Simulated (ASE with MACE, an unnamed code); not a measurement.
**Site preference of P in place of Si in Σ25 (430)[001] symmetric tilt boundary in Si with 11 % P, 0 of 8 solute atoms at the boundaries (76 atoms)**

Aim: make P in place of Si at several sites of Σ25 (430)[001] symmetric tilt boundary in Si with 11 % P, 0 of 8 solute atoms at the boundaries (76 atoms), relax each, and compare their energies.

Program: the unnamed code. Level of theory: Kohn-Sham DFT, PBE, PAW (set soft_2), plane waves. Results are calculated unless marked as measured.

### 1. Set-up

The cell holds 76 atoms: 68 Si and 8 P. Cell: a = 5.458 Å, b = 13.914 Å, c = 21.276 Å, α = 90.0°, β = 90.0°, γ = 101.3°. It derives from Si and P. Two grains of Si, mirror images, two boundaries a cell, the joint chosen and relaxed with the MACE-MP-0b2 potential; the cell scaled by Vegard's rule for 8 P among 76 atoms, 0 of them put at random on the 25 sites nearest the other grain and the rest on the 25 sites farthest from it; atoms relaxed with that potential at fixed cell. Lattice constants are starting values near those of PBE. Regions: lower grain, 41 atoms (37 Si and 4 P); upper grain, 35 atoms (31 Si and 4 P).

What the set-up can't give: The cell is under 6 Å thick along one periodic direction, so every atom has periodic images of itself close by, which move with it and show among its neighbours and in g(r).

### 2. Single point at the start

A single point comes first, to see the forces before anything moves.

The input, input.yaml:

```yaml
crystal:
  lattice:
    - [5.45752, 0.0, 0.0]
    - [-2.72876, 13.64379, 0.0]
    - [0.0, 0.0, 21.27566]
  atoms:
    - { symbol: Si, position: [0.76712, 0.4576, 0.00112] }
    - { symbol: Si, position: [0.73177, 0.0259, 0.04726] }
    - { symbol: Si, position: [0.58055, 0.16855, 0.0024] }
    - { symbol: Si, position: [0.91773, 0.30882, 0.99993] }
    - { symbol: Si, position: [0.43423, 0.8823, 0.05643] }
    - { symbol: Si, position: [0.48527, 0.46316, 0.08318] }
    - { symbol: Si, position: [0.29458, 0.59975, 0.06516] }
    - { symbol: Si, position: [0.61093, 0.74246, 0.06027] }
    - { symbol: Si, position: [0.17084, 0.32022, 0.09129] }
    - { symbol: Si, position: [0.18309, 0.90001, 0.14027] }
    - { symbol: Si, position: [0.03675, 0.04447, 0.12506] }
    - { symbol: Si, position: [0.35257, 0.18047, 0.09977] }
    - { symbol: Si, position: [0.8704, 0.75958, 0.14914] }
    - { symbol: Si, position: [0.92291, 0.33911, 0.18024] }
    - { symbol: P, position: [0.73683, 0.4794, 0.17374] }
    - { symbol: Si, position: [0.05329, 0.62032, 0.15805] }
    - { symbol: Si, position: [0.60006, 0.19987, 0.19281] }
    - { symbol: Si, position: [0.63091, 0.77949, 0.23873] }
    - { symbol: P, position: [0.45854, 0.92338, 0.22794] }
    - { symbol: Si, position: [0.78497, 0.06293, 0.21268] }
    - { symbol: Si, position: [0.30408, 0.64105, 0.25014] }
    - { symbol: Si, position: [0.36483, 0.21746, 0.28295] }
    - { symbol: P, position: [0.178, 0.35878, 0.27137] }
    - { symbol: Si, position: [0.49402, 0.50277, 0.26207] }
    - { symbol: P, position: [0.04232, 0.08105, 0.30408] }
    - { symbol: Si, position: [0.0731, 0.66202, 0.34222] }
    - { symbol: Si, position: [0.89348, 0.8019, 0.32719] }
    - { symbol: Si, position: [0.22266, 0.94103, 0.31893] }
    - { symbol: Si, position: [0.75691, 0.52138, 0.35095] }
    - { symbol: Si, position: [0.81837, 0.10105, 0.4019] }
    - { symbol: Si, position: [0.63443, 0.23386, 0.37038] }
    - { symbol: Si, position: [0.92023, 0.37999, 0.35814] }
    - { symbol: Si, position: [0.48598, 0.96235, 0.40956] }
    - { symbol: Si, position: [0.51041, 0.53837, 0.43992] }
    - { symbol: Si, position: [0.33536, 0.68029, 0.43447] }
    - { symbol: Si, position: [0.65841, 0.81892, 0.41741] }
    - { symbol: Si, position: [0.19051, 0.39853, 0.44161] }
    - { symbol: Si, position: [0.23986, 0.97174, 0.50206] }
    - { symbol: Si, position: [0.04435, 0.11224, 0.50578] }
    - { symbol: Si, position: [0.33703, 0.25301, 0.44391] }
    - { symbol: Si, position: [0.93863, 0.82306, 0.50191] }
    - { symbol: Si, position: [0.70252, 0.02373, 0.94059] }
    - { symbol: Si, position: [0.42259, 0.87305, 0.94456] }
    - { symbol: Si, position: [0.48818, 0.4608, 0.91715] }
    - { symbol: Si, position: [0.30995, 0.60109, 0.93608] }
    - { symbol: Si, position: [0.63221, 0.74164, 0.9434] }
    - { symbol: Si, position: [0.17317, 0.3195, 0.90894] }
    - { symbol: Si, position: [0.19063, 0.89986, 0.85916] }
    - { symbol: Si, position: [0.04101, 0.04327, 0.87486] }
    - { symbol: Si, position: [0.35976, 0.17865, 0.90049] }
    - { symbol: P, position: [0.88718, 0.75803, 0.84944] }
    - { symbol: Si, position: [0.93506, 0.33861, 0.81867] }
    - { symbol: Si, position: [0.74794, 0.47758, 0.82834] }
    - { symbol: Si, position: [0.06743, 0.61638, 0.84268] }
    - { symbol: Si, position: [0.61136, 0.20016, 0.80664] }
    - { symbol: P, position: [0.64366, 0.77849, 0.76351] }
    - { symbol: Si, position: [0.46644, 0.92017, 0.77262] }
    - { symbol: P, position: [0.79169, 0.05992, 0.78705] }
    - { symbol: Si, position: [0.32267, 0.63845, 0.75045] }
    - { symbol: Si, position: [0.36555, 0.21756, 0.71642] }
    - { symbol: Si, position: [0.18668, 0.35994, 0.72767] }
    - { symbol: Si, position: [0.50865, 0.49916, 0.73954] }
    - { symbol: Si, position: [0.04431, 0.08095, 0.69494] }
    - { symbol: Si, position: [0.08743, 0.66347, 0.65855] }
    - { symbol: Si, position: [0.8981, 0.79967, 0.67251] }
    - { symbol: Si, position: [0.22133, 0.93956, 0.68297] }
    - { symbol: P, position: [0.76745, 0.52409, 0.64938] }
    - { symbol: Si, position: [0.80116, 0.0993, 0.60408] }
    - { symbol: Si, position: [0.6256, 0.23743, 0.6263] }
    - { symbol: Si, position: [0.93067, 0.37996, 0.63996] }
    - { symbol: Si, position: [0.47943, 0.9603, 0.59231] }
    - { symbol: Si, position: [0.52439, 0.53822, 0.55594] }
    - { symbol: Si, position: [0.33695, 0.67828, 0.56389] }
    - { symbol: Si, position: [0.65208, 0.81827, 0.58491] }
    - { symbol: Si, position: [0.19285, 0.40144, 0.55414] }
    - { symbol: Si, position: [0.33763, 0.25438, 0.55022] }
kpoints:
  mp_grid: { grid: [2, 1, 1] }
hamiltonian:
  xc: pbe
scf:
  occupations: { method: fermi_dirac, width: 0.025 }
output:
  forces: true
```

Launch:

```console
$ dft run input.yaml --threads 6 --pin off --max-ram 102400MiB --backend cuda --events-out ev --progress --plain --runs-dir out
```

Numbers of over 12 decimals in the logs are rounded to 6 here.

Log:

```text
[...]
Pseudopotentials: kind: paw
Pseudopotential: Si, paw, valence charge 4, recommended cutoff 420 eV (normal), Si.paw
Pseudopotential: P, paw, valence charge 5, recommended cutoff 420 eV (normal), P.paw
[... 5 lines on functional and potentials left out ...]
device memory: the entry about to start is reckoned to put 7.6 GiB on a device that reports 58.2 GiB free
GPU FFT provider: cuFFT
GPU libraries: cuBLAS 13.8.2, cuFFT 12.4.0, cuSOLVER 12.3.4
Crystal: 76 atoms, lattice volume = 1584.212 Å³
Basis set: ecut = 420 eV, 30939 PW (Γ), exchange–correlation on 80×192×288 points (8 copies of the dense FFT grid, shifted against one another)
Bands: 232, of which v1, the nominal top of the filled ones, is band 156 counted from 1 (155 counted from 0)
Symmetry: 1 space group operations
Space group: P1 (ITA 1), of the structure as read, at distance tolerance 1.2e-4 Å
k-points: 2
[... 5 lines on functional and potentials left out ...]
Initial density: superposition of atomic densities (neutral atoms: chi_scale 0, normalization atom), corrected by the library's trained network
Initial wavefunctions: pseudopotential atomic-orbital guess
GPU buffer pool allocated for 552960 grid points (all kernels)
GPU transforms: local potential and band sums: pruned to the plane-wave sphere, on 40×96×144
[...]
SCF iter   1: F=—  HF=-49267.718087 eV  |F-HF|=—  |Δ(HF+E_count)|=         —  Δρ=4.73e-3  dr2=1.72e0  ethr=1.77e-3  ⟨swp⟩=8.0  Hψ=2534  notcnv=0  defer=71
preconditioner: auto → Resta (q_TF=auto, 2.081 Å⁻¹)  ε∞=5.5  [insulator: Δε(μ)=0.068 eV  Ē_g=7.745 eV  σ=0.025 eV  W_gap=0.59  n_scr=246 (ndim 8)  ℏωp=16.5 eV  f_vac=0.000  D(μ)=17.21/eV (n_scr^D=74)  ε∞_Penn≈5.5]
[...]
SCF iter   9: F=—  HF=-49267.513831 eV  |F-HF|=—  |Δ(HF+E_count)|=   3.84e-7  Δρ=1.54e-6  dr2=4.71e-7  ethr=5.81e-10  ⟨swp⟩=2.0  Hψ=553  notcnv=0  defer=117
SCF iter  10: F=-49267.513831 eV  HF=-49267.513831 eV  |F-HF|=2.94e-8  |Δ(HF+E_count)|=   5.41e-8  Δρ=7.23e-7  dr2=5.05e-8  ethr=3.21e-11  ⟨swp⟩=3.0  Hψ=1547  notcnv=0
SCF 1 converged in 10 iterations: F = -49267.513831 eV  dr2 = 5.05e-8
[...]
SCF converged after 10 iterations
Free energy (F): -49267.513831 eV
Harris-Foulkes:  -49267.513831 eV  (|F-HF|=2.94e-8)
Internal energy: -49267.452791 eV  (E = F + TS)
E sigma→0 (E₀):  -49267.483311 eV
Entropy (-TS):   -0.061040 eV (-0.803 meV/atom)
Fermi energy:    6.604594 eV
--- Per-component energies (eV) ---
[...]
Σ components = -49267.513831   (vs F -49267.513831, Δ=0.00e0)
--- Forces (eV/Å), atoms counted from 1 ---
  atom   1  Si     0.35931838     0.14696847    -0.01819289
  atom   2  Si     0.28346140     0.15979227     0.47719680
  atom   3  Si     0.11489138    -0.31087473    -0.13747032
  atom   4  Si    -0.37425363     0.15547314    -0.00096451
[...]
atom  76  Si     0.12177883    -0.23500279     0.39657529
  max |Σ_I F_I| component: 3.65e-5 eV/Å
```

The job ended after 3.2 s (1 × NVIDIA H100 80GB HBM3 with 6 threads of AMD EPYC 7R13 (Zen 3), shared host; peak memory 1.2 GiB).

Reading the cycles: dr2 is the Hartree energy of the density residual (eV), the measure of convergence; HF is the Harris–Foulkes estimate of the energy, which meets the free energy F at convergence.

That memory is the host's; the program planned 7.6 GiB on the GPU.

The r.m.s. force at the start is 0.22 eV/Å.

### 3. Relaxation

With the cell held, the atoms are moved downhill towards a nearby minimum.

The input, input.yaml:

```yaml
crystal:
  lattice:
    - [5.45752, 0.0, 0.0]
    - [-2.72876, 13.64379, 0.0]
    - [0.0, 0.0, 21.27566]
  atoms:
    [... the 76 atom lines of step 2 ...]
kpoints:
  mp_grid: { grid: [2, 1, 1] }
hamiltonian:
  xc: pbe
scf:
  occupations: { method: fermi_dirac, width: 0.025 }
output:
  forces: true
relax:
  f_tol: 0.05
  max_steps: 150
```

Log:

```text
[...]
GPU FFT provider: cuFFT
GPU libraries: cuBLAS 13.8.2, cuFFT 12.4.0, cuSOLVER 12.3.4
Crystal: 76 atoms, lattice volume = 1584.212 Å³
Basis set: ecut = 420 eV, 30939 PW (Γ), exchange–correlation on 80×192×288 points (8 copies of the dense FFT grid, shifted against one another)
Bands: 232, of which v1, the nominal top of the filled ones, is band 156 counted from 1 (155 counted from 0)
Symmetry: 1 space group operations
[...]
k-points: 2
[...]
GPU buffer pool allocated for 552960 grid points (all kernels)
[...]
SCF iter   1: F=—  HF=-49267.718089 eV  |F-HF|=—  |Δ(HF+E_count)|=         —  Δρ=4.73e-3  dr2=1.72e0  ethr=1.77e-3  ⟨swp⟩=8.0  Hψ=2534  notcnv=0  defer=71
[...]
SCF iter   6: F=—  HF=-49267.513825 eV  |F-HF|=—  |Δ(HF+E_count)|=   4.84e-5  Δρ=3.30e-5  dr2=1.71e-4  ethr=2.78e-7  ⟨swp⟩=3.0  Hψ=679  notcnv=0  defer=117
SCF iter   7: F=-49267.513817 eV  HF=-49267.513830 eV  |F-HF|=1.30e-5  |Δ(HF+E_count)|=   4.45e-6  Δρ=1.15e-5  dr2=1.96e-5  ethr=2.00e-8  ⟨swp⟩=3.0  Hψ=1319  notcnv=0
SCF 1 converged in 7 iterations: F = -49267.513817 eV  dr2 = 1.96e-5
[...]
relax step   1: F+E_penalty+E_count = -49267.51381660 eV  Δ(F+E_penalty+E_count) = +0.000e0 eV  max|allowed force component| = 7.403e-1 eV/Å  Δτ_max = 0.0000 Å  (7 SCF iters, dr2 threshold 6.25e-5 eV, accepted)
[... from here on, the SCF cycles and remarks between the steps are left out ...]
relax step   2: F+E_penalty+E_count = -49268.28122409 eV  Δ(F+E_penalty+E_count) = -7.674e-1 eV  max|allowed force component| = 7.163e-1 eV/Å  Δτ_max = 0.1491 Å  (7 SCF iters, dr2 threshold 3.43e-5 eV, accepted)
relax step   3: F+E_penalty+E_count = -49268.45003293 eV  Δ(F+E_penalty+E_count) = -1.688e-1 eV  max|allowed force component| = 6.142e-1 eV/Å  Δτ_max = 0.0658 Å  (6 SCF iters, dr2 threshold 3.21e-5 eV, accepted)
relax step   4: F+E_penalty+E_count = -49268.57140274 eV  Δ(F+E_penalty+E_count) = -1.214e-1 eV  max|allowed force component| = 4.858e-1 eV/Å  Δτ_max = 0.2000 Å  (6 SCF iters, dr2 threshold 1.00e-4 eV, accepted)
relax step   5: F+E_penalty+E_count = -49268.68254187 eV  Δ(F+E_penalty+E_count) = -1.111e-1 eV  max|allowed force component| = 2.348e-1 eV/Å  Δτ_max = 0.1629 Å  (6 SCF iters, dr2 threshold 1.00e-4 eV, accepted)
relax step   6: F+E_penalty+E_count = -49268.76600593 eV  Δ(F+E_penalty+E_count) = -8.346e-2 eV  max|allowed force component| = 2.400e-1 eV/Å  Δτ_max = 0.2000 Å  (8 SCF iters, dr2 threshold 1.29e-5 eV, accepted)
relax step   7: F+E_penalty+E_count = -49268.91308993 eV  Δ(F+E_penalty+E_count) = -1.471e-1 eV  max|allowed force component| = 2.114e-1 eV/Å  Δτ_max = 0.2000 Å  (7 SCF iters, dr2 threshold 1.35e-5 eV, accepted)
relax step   8: F+E_penalty+E_count = -49268.97639344 eV  Δ(F+E_penalty+E_count) = -6.330e-2 eV  max|allowed force component| = 1.578e-1 eV/Å  Δτ_max = 0.0985 Å  (6 SCF iters, dr2 threshold 3.47e-5 eV, accepted)
relax step   9: F+E_penalty+E_count = -49269.04012571 eV  Δ(F+E_penalty+E_count) = -6.373e-2 eV  max|allowed force component| = 2.242e-1 eV/Å  Δτ_max = 0.2000 Å  (7 SCF iters, dr2 threshold 1.39e-5 eV, accepted)
relax step  10: F+E_penalty+E_count = -49269.09050158 eV  Δ(F+E_penalty+E_count) = -5.038e-2 eV  max|allowed force component| = 2.289e-1 eV/Å  Δτ_max = 0.1238 Å  (6 SCF iters, dr2 threshold 2.80e-5 eV, accepted)
relax step  11: F+E_penalty+E_count = -49269.16096922 eV  Δ(F+E_penalty+E_count) = -7.047e-2 eV  max|allowed force component| = 2.332e-1 eV/Å  Δτ_max = 0.2000 Å  (6 SCF iters, dr2 threshold 5.24e-5 eV, accepted)
relax step  12: F+E_penalty+E_count = -49269.23293131 eV  Δ(F+E_penalty+E_count) = -7.196e-2 eV  max|allowed force component| = 2.540e-1 eV/Å  Δτ_max = 0.1906 Å  (6 SCF iters, dr2 threshold 5.44e-5 eV, accepted)
relax step  13: F+E_penalty+E_count = -49269.32210142 eV  Δ(F+E_penalty+E_count) = -8.917e-2 eV  max|allowed force component| = 2.213e-1 eV/Å  Δτ_max = 0.1955 Å  (6 SCF iters, dr2 threshold 6.45e-5 eV, accepted)
relax step  14: F+E_penalty+E_count = -49269.40006156 eV  Δ(F+E_penalty+E_count) = -7.796e-2 eV  max|allowed force component| = 1.614e-1 eV/Å  Δτ_max = 0.1951 Å  (6 SCF iters, dr2 threshold 3.72e-5 eV, accepted)
relax step  15: F+E_penalty+E_count = -49269.41375322 eV  Δ(F+E_penalty+E_count) = -1.369e-2 eV  max|allowed force component| = 2.637e-1 eV/Å  Δτ_max = 0.2000 Å  (6 SCF iters, dr2 threshold 1.39e-5 eV, accepted)
relax step  16: F+E_penalty+E_count = -49269.44282982 eV  Δ(F+E_penalty+E_count) = -2.908e-2 eV  max|allowed force component| = 4.569e-2 eV/Å  Δτ_max = 0.0560 Å  (6 SCF iters, dr2 threshold 3.70e-5 eV, accepted)
relax step  17: F+E_penalty+E_count = -49269.44283033 eV  Δ(F+E_penalty+E_count) = -5.075e-7 eV  max|allowed force component| = 4.565e-2 eV/Å  Δτ_max = 0.0000 Å  (6 SCF iters, accepted)
SCF converged after 6 iterations
Free energy (F): -49269.442830 eV
[...]
Internal energy: -49269.421680 eV  (E = F + TS)
E sigma→0 (E₀):  -49269.432255 eV
Entropy (-TS):   -0.021151 eV (-0.278 meV/atom)
Fermi energy:    6.481922 eV
[...]
Σ components = -49269.442830   (vs F -49269.442830, Δ=0.00e0)
--- Forces (eV/Å), atoms counted from 1 ---
  atom   1  Si    -0.00519253     0.00315203     0.01822020
  atom   2  Si    -0.01388913     0.04564704    -0.01455661
  atom   3  Si     0.02427312    -0.00831033     0.02761115
  atom   4  Si     0.00979185     0.00504244    -0.02705348
[...]
atom  76  Si     0.04128982    -0.01279638    -0.03934027
  max |Σ_I F_I| component: 4.25e-6 eV/Å
--- Relaxed structure (17 steps of the walk, 17 accepted, 0 SCFs on fresh bases) ---
  F+E_penalty+E_count = -49269.44283033 eV   max|allowed force component| = 4.565e-2 eV/Å
  atoms:
    - { symbol: Si, position: [0.789486, 0.463963, 0.00907504] }
    - { symbol: Si, position: [0.858402, -0.054333, 0.049078] }
    - { symbol: Si, position: [0.586525, 0.170654, -0.00799357] }
    - { symbol: Si, position: [0.917144, 0.312329, 1.000216] }
[...]
- { symbol: Si, position: [0.325832, 0.242648, 0.541519] }
```

It took 22 s on 1 × NVIDIA H100 80GB HBM3 with 6 threads; peak memory 1.3 GiB.

That memory is the host's; the program planned 7.6 GiB on the GPU.

The relaxation converged after 17 steps, 1.93 eV below its start, with a largest force component of 0.046 eV/Å.

### 4. Single point at the relaxed geometry

One more single point at the end of the walk gives the fuller output and checks the residual forces.

The input, input.yaml:

```yaml
crystal:
  lattice:
    - [5.45752, 0.0, 0.0]
    - [-2.72876, 13.64379, 0.0]
    - [0.0, 0.0, 21.27566]
  atoms:
    - { symbol: Si, position: [0.78949, 0.46396, 0.00908] }
    - { symbol: Si, position: [0.8584, 0.94567, 0.04908] }
    - { symbol: Si, position: [0.58652, 0.17065, 0.99201] }
    - { symbol: Si, position: [0.91714, 0.31233, 0.00022] }
    - { symbol: Si, position: [0.43541, 0.87062, 0.05877] }
    - { symbol: Si, position: [0.46596, 0.458, 0.08212] }
    [... 64 atom lines left out ...]
    - { symbol: Si, position: [0.45421, 0.94568, 0.59174] }
    - { symbol: Si, position: [0.50731, 0.52828, 0.55554] }
    - { symbol: Si, position: [0.331, 0.67007, 0.56329] }
    - { symbol: Si, position: [0.66184, 0.81044, 0.57438] }
    - { symbol: Si, position: [0.17813, 0.38969, 0.54921] }
    - { symbol: Si, position: [0.32583, 0.24265, 0.54152] }
kpoints:
  mp_grid: { grid: [2, 1, 1] }
hamiltonian:
  xc: pbe
scf:
  occupations: { method: fermi_dirac, width: 0.025 }
output:
  forces: true
  stress: true
  populations: true
  dos:
    method: { smearing: { sigma: 0.08 } }
    de: 0.1
    projected:
      site_lists:
        P: [P]
        Si: [Si]
        lower_grain: [0, 1, 2, 3, 4, 5, 6, 7, 8, 9, 10, 11, 12, 13, 14, 15, 16, 17, 18, 19, 20, 21, 22, 23, 24, 25, 26, 27, 28, 29, 30, 31, 32, 33, 34, 35, 36, 37, 38, 39, 40]
        upper_grain: [41, 42, 43, 44, 45, 46, 47, 48, 49, 50, 51, 52, 53, 54, 55, 56, 57, 58, 59, 60, 61, 62, 63, 64, 65, 66, 67, 68, 69, 70, 71, 72, 73, 74, 75]
  eigenvalues: true
  write_density: true
  write_potential: true
  volumetric_format: npy
```

Log:

```text
[...]
GPU FFT provider: cuFFT
GPU libraries: cuBLAS 13.8.2, cuFFT 12.4.0, cuSOLVER 12.3.4
Crystal: 76 atoms, lattice volume = 1584.212 Å³
Basis set: ecut = 420 eV, 30939 PW (Γ), exchange–correlation on 80×192×288 points (8 copies of the dense FFT grid, shifted against one another)
Bands: 232, of which v1, the nominal top of the filled ones, is band 156 counted from 1 (155 counted from 0)
Symmetry: 1 space group operations
[...]
k-points: 2
[...]
GPU buffer pool allocated for 552960 grid points (all kernels)
[...]
SCF iter   1: F=—  HF=-49269.562572 eV  |F-HF|=—  |Δ(HF+E_count)|=         —  Δρ=3.57e-3  dr2=1.09e0  ethr=1.77e-3  ⟨swp⟩=8.5  Hψ=2661  notcnv=0  defer=55
[...]
SCF iter   9: F=-49269.442819 eV  HF=-49269.442819 eV  |F-HF|=2.35e-8  |Δ(HF+E_count)|=   8.88e-8  Δρ=7.59e-7  dr2=5.57e-8  ethr=3.21e-11  ⟨swp⟩=24.0  Hψ=5515  notcnv=0
SCF 1 converged in 9 iterations: F = -49269.442819 eV  dr2 = 5.57e-8
[...]
SCF converged after 9 iterations
Free energy (F): -49269.442819 eV
[...]
Internal energy: -49269.421664 eV  (E = F + TS)
E sigma→0 (E₀):  -49269.432241 eV
Entropy (-TS):   -0.021154 eV (-0.278 meV/atom)
Fermi energy:    6.481907 eV
[...]
--- Forces (eV/Å), atoms counted from 1 ---
  atom   1  Si    -0.00567169     0.00375765     0.01742956
  atom   2  Si    -0.01371152     0.04519676    -0.01429035
  atom   3  Si     0.02435793    -0.00774469     0.02709259
  atom   4  Si     0.00991640     0.00431892    -0.02737685
  atom   5  Si    -0.02044403    -0.03308603    -0.00180308
  atom   6  Si     0.00094213    -0.01524937    -0.00223772
  atom   7  Si     0.00439060     0.02848194    -0.00056903
  atom   8  Si     0.00134593    -0.01530577    -0.00297676
  atom   9  Si     0.00647110    -0.00629967     0.01102024
  atom  10  Si    -0.01557459     0.01413361     0.00967815
  atom  11  Si     0.02141748    -0.01608263    -0.00825675
  atom  12  Si    -0.02182659    -0.00102095     0.00311893
  atom  13  Si     0.01698614    -0.00228160     0.01034950
  atom  14  Si    -0.01612738     0.00810896    -0.01647562
[...]
atom  75  Si     0.00160082     0.00733953     0.02046533
  atom  76  Si     0.04131558    -0.01298496    -0.03981603
  max |Σ_I F_I| component: 2.75e-5 eV/Å
--- Stress (GPa, compression-positive) ---
       -1.084280      -0.168198       0.359180
       -0.168198      -2.610447      -1.434063
        0.359180      -1.434063      -1.836894
  P = ⅓ Tr σ = -1.8439 GPa (-18.439 kbar)
--- Band table (eV) ---
[...]
--- Löwdin populations: 76 sites ---
  site symbol       q [e]
     0     Si      4.0410
     1     Si      4.0478
     2     Si      3.9608
[...]
75     Si      3.9915
  spilling = 0.011560 (of n_electrons = 312.000000)
```

The job ended after 6.5 s (1 × NVIDIA H100 80GB HBM3 with 6 threads; peak memory 1.4 GiB; 7.4 s of CPU time).

That memory is the host's; the program planned 8.5 GiB on the GPU.

Numbers from this run:

| Property | Result |
| --- | --- |
| free energy | -49269.4428 eV |
| free energy per atom | -648.2821 eV/atom |
| SCF cycles | 9 |
| pressure | -1.844 GPa |
| r.m.s. force component | 0.01437 eV/Å |
| longest force | 0.05883 eV/Å |
| Fermi energy | 6.482 eV |
| levels partly filled by over 2 per cent | 3 |
| spilling of the projection | 0.01156 |

(Continued in part 2 of 3.)

[Logs are printed without paths, hosts, clocks, repeated set-up lines and the standing remarks that a program may print on its own settings, such as how far it seeks lower states.]

[Hosts, paths, dates, database ids (printed as entryN), source tags and the programs' standing remarks are cut or masked in the printed files.]
